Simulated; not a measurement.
## The Cr2NF2 MXene bilayer (AA) between two gates

How do the bands of the Cr2NF2 MXene bilayer (AA) follow a displacement field between two gates?

Calculated with an electronic-structure code; plane-wave DFT, PBE-D3(BJ), built-in PAW.

Report form: the programs' logs are mostly left out.

In doubt: warnings of the run leave room for a lower electronic state, so energies may not be the lowest and differences between runs may mislead.

### 1. The starting structure

The cell holds 10 atoms: 4 F, 4 Cr and 2 N. Its edges and angles: a = 2.764 Å, b = 2.764 Å, c = 52.170 Å, α = 90.0°, β = 90.0°, γ = 120.0°. Regions: layer 1: Cr2NF2 MXene, 5 atoms (2 F, 2 Cr and 1 N); layer 2: Cr2NF2 MXene, 5 atoms (2 F, 2 Cr and 1 N). Vacuum lies along c.

### 2. Relaxing the slab

The starting cell is a guess, so the in-plane lattice and the atoms are relaxed first, with the slab cut off from its images along the normal.

Contents of input.yaml:

```yaml
crystal:
  lattice:
    - [2.764476, 0.0, 0.0]
    - [-1.382238, 2.3941064442, 0.0]
    - [0.0, 0.0, 52.1699442574]
  atoms:
    - { symbol: F, position: [0.3333333333, 0.6666666667, 0.3986969949] }
    - { symbol: Cr, position: [0.6666666667, 0.3333333333, 0.4155016417], spin: 2.0 }
    - { symbol: "N", position: [0.0, 0.0, 0.4364100132] }
    - { symbol: Cr, position: [0.3333333333, 0.6666666667, 0.4573183848], spin: 2.0 }
    - { symbol: F, position: [0.6666666667, 0.3333333333, 0.4741230316] }
    - { symbol: F, position: [0.3333333333, 0.6666666667, 0.5258769684] }
    - { symbol: Cr, position: [0.6666666667, 0.3333333333, 0.5426816152], spin: 2.0 }
    - { symbol: "N", position: [0.0, 0.0, 0.5635899868] }
    - { symbol: Cr, position: [0.3333333333, 0.6666666667, 0.5844983583], spin: 2.0 }
    - { symbol: F, position: [0.6666666667, 0.3333333333, 0.6013030051] }
  periodic: [true, true, false]
magnetization:
  spin_polarized: true
kpoints:
  mp_grid: { grid: [12, 12, 1] }
hamiltonian:
  xc: pbe
  dispersion: d3bj
scf:
  occupations: { method: fermi_dirac, width: 0.05 }
  convergence: { dr2_threshold: 1.0e-09 }
relax:
  f_tol: 0.004
  max_steps: 90
  cell: {}
output:
  write_potential: true
  write_density: true
  volumetric_format: npy
```

Started as:

```sh
$ dft run input.yaml --threads 4 --pin off --max-ram 12288MiB --backend cpu --events-out ev --progress --plain --runs-dir out
```

Run time: 4.8 min. Hardware: 4 threads of Arm Neoverse V1, shared host; peak memory 1.5 GiB.

The steps of the relaxation:

```csv
step,energy less that of the first step (eV),largest force component (eV/Å),volume (Å³)
1,0.0000,6.4646,345.28
2,-4.2403,3.5452,368.93
3,-6.1220,1.2637,385.81
4,-6.4323,0.2305,392.21
5,-6.4538,0.2109,395.69
6,-6.4620,0.0496,394.23
7,-6.4622,0.0039,394.29
8*,-6.6316,0.0066,394.29
9,-6.6462,0.0248,400.88
10,-6.6448,0.0103,403.52
11,-6.6446,0.0019,403.70
12*,-6.6572,0.0016,403.70
13,-6.6570,0.0002,403.95
14*,-6.6573,0.0002,403.95
```

Relaxation steps marked * repeat the geometry before them on a plane-wave basis chosen anew for their cell, so energy and pressure can jump there.

The run keeps the 12 symmetry operations that it works with, so distortions that break them were not tested.

```
cell as run  before  after  change
      a (Å)   2.764  2.990  +8.2 %
      b (Å)   2.764  2.990  +8.2 %
```

The atoms that moved most (Å, along periodic axes as changes of fractional coordinates times the final cell, across vacuum about the mean position):

| atom | dx | dy | dz | length |
| --- | --- | --- | --- | --- |
| F1 | 0.000 | 0.000 | -0.539 | 0.539 |
| F10 | 0.000 | 0.000 | 0.539 | 0.539 |
| Cr2 | 0.000 | 0.000 | -0.235 | 0.235 |
| Cr9 | 0.000 | 0.000 | 0.235 | 0.235 |
| N8 | 0.000 | 0.000 | 0.197 | 0.197 |
| N3 | 0.000 | 0.000 | -0.197 | 0.197 |
| Cr4 | 0.000 | 0.000 | -0.160 | 0.160 |
| Cr7 | 0.000 | 0.000 | 0.160 | 0.160 |

The relaxed structure:

```cif
data_structure
_symmetry_space_group_name_H-M 'P 1'
_symmetry_Int_Tables_number 1
_cell_length_a 2.9901
_cell_length_b 2.9901
_cell_length_c 52.1699
_cell_angle_alpha 90.000
_cell_angle_beta 90.000
_cell_angle_gamma 120.000
_cell_volume 403.95
loop_
_atom_site_label
_atom_site_type_symbol
_atom_site_fract_x
_atom_site_fract_y
_atom_site_fract_z
_atom_site_occupancy
F1 F 0.33333 0.66667 0.38837 1
Cr2 Cr 0.66667 0.33333 0.41101 1
N3 N 0.00000 0.00000 0.43262 1
Cr4 Cr 0.33333 0.66667 0.45424 1
F5 F 0.66667 0.33333 0.47674 1
F6 F 0.33333 0.66667 0.52326 1
Cr7 Cr 0.66667 0.33333 0.54576 1
N8 N 0.00000 0.00000 0.56738 1
Cr9 Cr 0.33333 0.66667 0.58899 1
F10 F 0.66667 0.33333 0.61163 1
```

Numbers from this step:

| Item | Value |
| --- | --- |
| energy at zero smearing | -17516.8992 eV |
| total moment | 12.04 μB |

Site moment by atom:

```
atom  site moment (μB)
  F1              0.06
 Cr2              2.51
  N3             -0.07
 Cr4              2.51
  F5              0.06
  F6              0.06
 Cr7              2.51
  N8             -0.07
 Cr9              2.51
 F10              0.06
```

The lattice constant a goes from 2.764 to 2.990 Å.

### 3. Gated layer, displacement field 0

The slab is cut off from its images along the normal. Two sheets of opposite charge stand for the gates, so the stack stays neutral in a displacement field; barriers ahead of the sheets keep electrons from leaking to them. The uncharged case sets the zero.

Contents of input.yaml:

```yaml
crystal:
  lattice:
    - [2.9901280943, 0.0, 0.0]
    - [-1.4950640471, 2.5895268902, 0.0]
    - [0.0, 0.0, 52.2471739987]
  atoms:
    - { symbol: F, position: [0.3333333333, 0.6666666667, 0.3885377609], spin: 0.06 }
    - { symbol: Cr, position: [0.6666666667, 0.3333333333, 0.411136892], spin: 2.51 }
    - { symbol: "N", position: [0.0, 0.0, 0.4327240917], spin: -0.07 }
    - { symbol: Cr, position: [0.3333333333, 0.6666666667, 0.4543107517], spin: 2.51 }
    - { symbol: F, position: [0.6666666667, 0.3333333333, 0.476771427], spin: 0.06 }
    - { symbol: F, position: [0.3333333333, 0.6666666667, 0.523228573], spin: 0.06 }
    - { symbol: Cr, position: [0.6666666667, 0.3333333333, 0.5456892483], spin: 2.51 }
    - { symbol: "N", position: [0.0, 0.0, 0.5672759083], spin: -0.07 }
    - { symbol: Cr, position: [0.3333333333, 0.6666666667, 0.588863108], spin: 2.51 }
    - { symbol: F, position: [0.6666666667, 0.3333333333, 0.6114622391], spin: 0.06 }
  periodic: [true, true, false]
  symmetry: { detect: true }
magnetization:
  spin_polarized: true
kpoints:
  mp_grid: { grid: [30, 30, 1] }
  band_path:
    path: [[0, 0, 0], [0.5, 0, 0], [0.33333333, 0.33333333, 0], [0, 0, 0]]
    npoints: 16
hamiltonian:
  xc: pbe
  dispersion: d3bj
scf:
  occupations: { method: fermi_dirac, width: 0.02585 }
  convergence: { dr2_threshold: 1.0e-10 }
output:
  forces: true
  eigenvalues: true
  dos: { projected: true, e_range: [-3, 3], de: 0.01 }
  write_potential: true
  write_density: true
  volumetric_format: npy
  elf: true
external_charges:
  - { charge: 0, barrier: 10, axis: 3, height: 35.447, sigma: 0.25 }
  - { charge: 0, barrier: 10, axis: 3, height: 16.8, sigma: 0.25 }
```

It took 6.3 min on 4 threads; peak memory 3 GiB.

This step gave:

- energy at zero smearing: -17516.9027 eV
- total moment: 12.08 μB
- potential beyond the upper barrier and gate, less the barrier, from the Fermi level: 5.184 eV

Running mean over a fixed 2.8 Å (it still follows the layers) of the planar mean; beyond a gate it holds the 10 eV model barrier. Table of electron's electrostatic potential energy less the Fermi level by z:

| z (Å) | electron's electrostatic potential energy less the Fermi level (eV) |
| --- | --- |
| 4 | 15.2 |
| 6 | 15.2 |
| 8 | 15.2 |
| 10 | 15.2 |
| 12 | 15.2 |
| 14 | 15.2 |
| 16 | 13.1 |
| 18 | 5.90 |
| 20 | -2.26 |
| 22 | -10.5 |
| 24 | -9.04 |
| 26 | -0.0149 |
| 28 | -7.95 |
| 30 | -10.9 |
| 32 | -3.88 |
| 34 | 5.30 |
| 36 | 12.2 |
| 38 | 15.2 |
| 40 | 15.2 |
| 42 | 15.2 |
| 44 | 15.2 |
| 46 | 15.2 |
| 48 | 15.2 |

The density of states has structure finer than the step of the table below, so its rows give means over 0.2 eV, whole bins alone (the curve runs from -3 to 1.99 eV). Peaks (eV: height): total -1.05: 19.7, -0.67: 42.2, -0.55: 24.7, 1.95: 30.8; up -1.05: 19.7, -0.67: 41.1, -0.55: 23.7, 0.14: 5.30; down 1.83: 13.6, 1.95: 26.8.

Density of states against energy, zero at the Fermi level; means over each step; values in states/eV a cell:

```
energy (eV)  total     up   down
       -2.8   1.39   1.39      0
       -2.6   1.65   1.65      0
       -2.4   2.12   2.12      0
       -2.2   2.80   2.80      0
       -2.0   2.10   2.10      0
       -1.8   2.40   2.40      0
       -1.6   2.37   2.37      0
       -1.4   2.88   2.88      0
       -1.2   5.57   5.57      0
       -1.0   9.43   9.43      0
       -0.8   6.98   6.32  0.661
       -0.6   18.8   17.7   1.04
       -0.4   3.89   2.75   1.14
       -0.2   4.18   2.93   1.25
        0.0   4.25   2.86   1.39
        0.2   4.74   3.00   1.74
        0.4   3.00   1.49   1.51
        0.6   2.75   1.11   1.64
        0.8   3.08  0.867   2.21
        1.0   5.66   3.39   2.26
        1.2   5.39   3.33   2.05
        1.4   4.92   2.93   1.99
        1.6   8.76   3.25   5.51
        1.8   11.2   2.77   8.41
```

Projected DOS per atom over height of the atomic layer and energy from the Fermi level. Layers: F Cr N Cr F F Cr N Cr F from below.

Ten even steps from '0' (0.02 states/eV) to '9' (4.07 states/eV), each cell a mean:
```
0818008180
0414004140
0202002020
0202002020
0202002020
0101001010
0101001010
0101001010
0202002020
0202002020
0202002020
0919009190
0202002020
0505005050
0101001010
0101001010
0101001010
0101001010
0101001010
0101001010
0000000000
0000000000
```
Columns: height of the atomic layer (Å) from 20.3 to 31.9 (not evenly spaced); rows upwards: energy from the Fermi level (eV) from -2.98 to 1.97.

Projected DOS per atom, spin up over height of the atomic layer and energy from the Fermi level. Layers: F Cr N Cr F F Cr N Cr F from below.

Ten even steps from '_' (0.02 states/eV) to '@' (3.83 states/eV), each cell a mean:
```
__..__..____..__..__
__......____......__
__..__..____..__..__
__..__..____..__..__
__..__..____..__..__
____________________
____________________
__..__..____..__..__
__..__..____..__..__
__..__..____..__..__
__..__..____..__..__
__@@..@@____@@..@@__
__::__::____::__::__
__**__**____**__**__
__..__..____..__..__
__..__..____..__..__
__..__..____..__..__
__..__..____..__..__
__..__..____..__..__
__..__..____..__..__
____________________
____________________
```
Columns: height of the atomic layer (Å) from 20.3 to 31.9 (not evenly spaced); rows upwards: energy from the Fermi level (eV) from -2.98 to 1.97.

Projected DOS per atom, spin down over height of the atomic layer and energy from the Fermi level. Layers: F Cr N Cr F F Cr N Cr F from below.

Ten even steps from '0' (0.00 states/eV) to '9' (2.84 states/eV), each cell a mean:
```
0909009090
0404004040
0101001010
0101001010
0101001010
0101001010
0101001010
0101001010
0101001010
0101001010
0000000000
0000000000
0000000000
0000000000
0000000000
0000000000
0000000000
0000000000
0000000000
0000000000
0000000000
0000000000
```
Columns: height of the atomic layer (Å) from 20.3 to 31.9 (not evenly spaced); rows upwards: energy from the Fermi level (eV) from -2.98 to 1.97.

Deep bands are left out, so band numbers here count from the lowest band kept and differ from the log's. The electronic bands at the labelled points (eV, zero at the Fermi level; # counts the bands kept):

```
  point  up #29  up #30  up #31  up #32  down #19  down #20  down #21  down #22
      Γ   -0.36   -0.36   -0.36   -0.36      0.64      0.64      0.65      0.65
halfway   -0.15   -0.14    0.53    0.63     -0.18     -0.16      1.37      1.39
      M    0.13    0.14    0.92    0.96     -0.86     -0.82      1.81      1.82
halfway    0.38    0.38    1.01    1.03     -0.12     -0.08      1.76      1.77
      K    1.00    1.00    1.01    1.01      1.13      1.13      1.25      1.25
halfway   -0.21   -0.15    0.87    0.93      0.32      0.34      0.56      0.57
      Γ   -0.36   -0.36   -0.36   -0.36      0.64      0.64      0.65      0.65
```

Spin density in the ca plane at fractional y = 0.333, with atoms of Cr and F within 0.2 Å of it.

Ten even steps from '0' (0.0 e/Å³) to '9' (3.9 e/Å³), each cell a mean:
```
00000000000000000000000110000000000000000001
00000000000000000000001463000000000000000026
00000000000000000000002694100000000000000149
00000000000000000000001342000000000000000024
00000000000000000000000010000000000000000001
00000000000000000000000000000000000000000000
00000000000000000000000000000000000000000000
00000000000000000000000000000000000000000000
```
Columns run along c (16.0 Å, from fractional 0.25 to 0.55 of the cell), rows up along a (3.0 Å). Atoms in or near the plane, at fractional coordinates: Cr at (0.41, 0.67), F at (0.48, 0.67), Cr at (0.55, 0.67).

Electrostatic potential energy in the ca plane at fractional y = 0.333, with atoms of Cr and F within 0.2 Å of it. With pseudopotentials it is smooth inside the atoms' cores, unlike the true potential.

Ten even steps from '0' (-47 eV) to '9' (10 eV), each cell a mean:
```
32246776665578887764223677666656788888889999
00025777750037887751001467776201688888889999
00015777730017887751000467776000588888889999
10026777751147887752001567776312688888889999
43356766666678887765334677666667788888889999
66666665567778887776666666555677888888889999
77776654456778887777777766445677888888889999
66667665567778887776666666556677888888889999
```
Columns run along c (16.0 Å, from fractional 0.40 to 0.71 of the cell; values clipped at the 3rd and 97th percentile), rows up along a (3.0 Å). Atoms in or near the plane, at fractional coordinates: Cr at (0.41, 0.67), F at (0.48, 0.67), Cr at (0.55, 0.67), F at (0.61, 0.67).

ELF in the ca plane at fractional y = 0.333, with atoms of Cr and F within 0.2 Å of it. It is the smooth field of the valence electrons, not physical close to the nuclei.

Values, 5 rows by 16 columns, each cell a mean:
```
0.00 0.00 0.00 0.00 0.00 0.00 0.02 0.10 0.42 0.29 0.18 0.34 0.74 0.15 0.09 0.40
0.00 0.00 0.00 0.00 0.00 0.00 0.00 0.10 0.79 0.54 0.11 0.51 0.69 0.29 0.08 0.76
0.00 0.00 0.00 0.00 0.00 0.00 0.02 0.10 0.43 0.29 0.18 0.35 0.74 0.15 0.09 0.40
0.00 0.00 0.00 0.00 0.00 0.00 0.13 0.47 0.14 0.42 0.32 0.15 0.15 0.05 0.46 0.16
0.00 0.00 0.00 0.00 0.00 0.00 0.13 0.47 0.14 0.42 0.32 0.15 0.15 0.05 0.46 0.16
```
Columns run along c (16.0 Å, from fractional 0.25 to 0.55 of the cell), rows up along a (3.0 Å). Atoms in or near the plane, at fractional coordinates: Cr at (0.41, 0.67), F at (0.48, 0.67), Cr at (0.55, 0.67).

There is no gap.

### 4. Gated layer, displacement field 0.543 V/nm

Changes to input.yaml since step 3:

```diff
@@ -34,3 +34,2 @@
   eigenvalues: true
-  dos: { projected: true, e_range: [-3, 3], de: 0.01 }
   write_potential: true
@@ -38,5 +37,6 @@
   volumetric_format: npy
-  elf: true
 external_charges:
   - { charge: 0, barrier: 10, axis: 3, height: 35.447, sigma: 0.25 }
+  - { charge: -0.002323, axis: 3, height: 36.947, sigma: 0.5 }
   - { charge: 0, barrier: 10, axis: 3, height: 16.8, sigma: 0.25 }
+  - { charge: 0.002323, axis: 3, height: 15.3, sigma: 0.5 }
```

The job ended after 6.3 min (4 threads; peak memory 3 GiB; 25 min of CPU time).

This step gave:

```yaml
energy_at_zero_smearing: -17516.9022 eV
potential_beyond_the_upper_barrier_and_gate_less_the_barrier_from_the_fermi_level: 5.445 eV
```

Deep bands are left out, so band numbers here count from the lowest band kept and differ from the log's. The electronic bands at the labelled points (eV, zero at the Fermi level; # counts the bands kept):

```
  point  up #29  up #30  up #31  up #32  down #19  down #20  down #21  down #22
      Γ   -0.36   -0.36   -0.36   -0.36      0.64      0.64      0.65      0.65
halfway   -0.15   -0.14    0.53    0.63     -0.18     -0.16      1.37      1.39
      M    0.13    0.14    0.92    0.96     -0.86     -0.82      1.81      1.82
halfway    0.38    0.38    1.01    1.03     -0.12     -0.08      1.76      1.77
      K    1.00    1.00    1.01    1.01      1.13      1.13      1.25      1.25
halfway   -0.21   -0.15    0.87    0.93      0.32      0.34      0.56      0.58
      Γ   -0.36   -0.36   -0.36   -0.36      0.64      0.64      0.65      0.65
```

There is no gap.

Of the bands kept, 6 cross the Fermi level on this path, both spins counted.

### 5. Gated layer, displacement field 1.09 V/nm

Changes to input.yaml since step 4:

```diff
@@ -39,4 +39,4 @@
   - { charge: 0, barrier: 10, axis: 3, height: 35.447, sigma: 0.25 }
-  - { charge: -0.002323, axis: 3, height: 36.947, sigma: 0.5 }
+  - { charge: -0.004646, axis: 3, height: 36.947, sigma: 0.5 }
   - { charge: 0, barrier: 10, axis: 3, height: 16.8, sigma: 0.25 }
-  - { charge: 0.002323, axis: 3, height: 15.3, sigma: 0.5 }
+  - { charge: 0.004646, axis: 3, height: 15.3, sigma: 0.5 }
```

The job ended after 6.1 min (4 threads; peak memory 3 GiB).

There is no gap.

### 6. Gated layer, displacement field 2.17 V/nm

Changes to input.yaml since step 5:

```diff
@@ -34,2 +34,3 @@
   eigenvalues: true
+  dos: { projected: true, e_range: [-3, 3], de: 0.01 }
   write_potential: true
@@ -37,6 +38,7 @@
   volumetric_format: npy
+  elf: true
 external_charges:
   - { charge: 0, barrier: 10, axis: 3, height: 35.447, sigma: 0.25 }
-  - { charge: -0.004646, axis: 3, height: 36.947, sigma: 0.5 }
+  - { charge: -0.009292, axis: 3, height: 36.947, sigma: 0.5 }
   - { charge: 0, barrier: 10, axis: 3, height: 16.8, sigma: 0.25 }
-  - { charge: 0.004646, axis: 3, height: 15.3, sigma: 0.5 }
+  - { charge: 0.009292, axis: 3, height: 15.3, sigma: 0.5 }
```

The job ended after 6.6 min (4 threads; peak memory 3 GiB).

There is no gap.

### 7. Gated layer, displacement field 4.34 V/nm

Changes to input.yaml since step 6:

```diff
@@ -41,4 +41,4 @@
   - { charge: 0, barrier: 10, axis: 3, height: 35.447, sigma: 0.25 }
-  - { charge: -0.009292, axis: 3, height: 36.947, sigma: 0.5 }
+  - { charge: -0.018583, axis: 3, height: 36.947, sigma: 0.5 }
   - { charge: 0, barrier: 10, axis: 3, height: 16.8, sigma: 0.25 }
-  - { charge: 0.009292, axis: 3, height: 15.3, sigma: 0.5 }
+  - { charge: 0.018583, axis: 3, height: 15.3, sigma: 0.5 }
```

Elapsed: 6.6 min, on 4 threads; peak memory 3 GiB; 26 min of CPU time.

There is no gap.

(Continued in part 2 of 2.)

[Logs are printed without paths, hosts, clocks, repeated set-up lines and the standing remarks that a program may print on its own settings, such as how far it seeks lower states.]

[Hosts, paths, dates, database ids (printed as entryN), source tags and the programs' standing remarks are cut or masked in the printed files.]

[Maps of the electrostatic potential energy from the program leave out the sawtooth potential of an applied field or a dipole correction, so their vacuum need not be flat; planar profiles and work functions include it.]
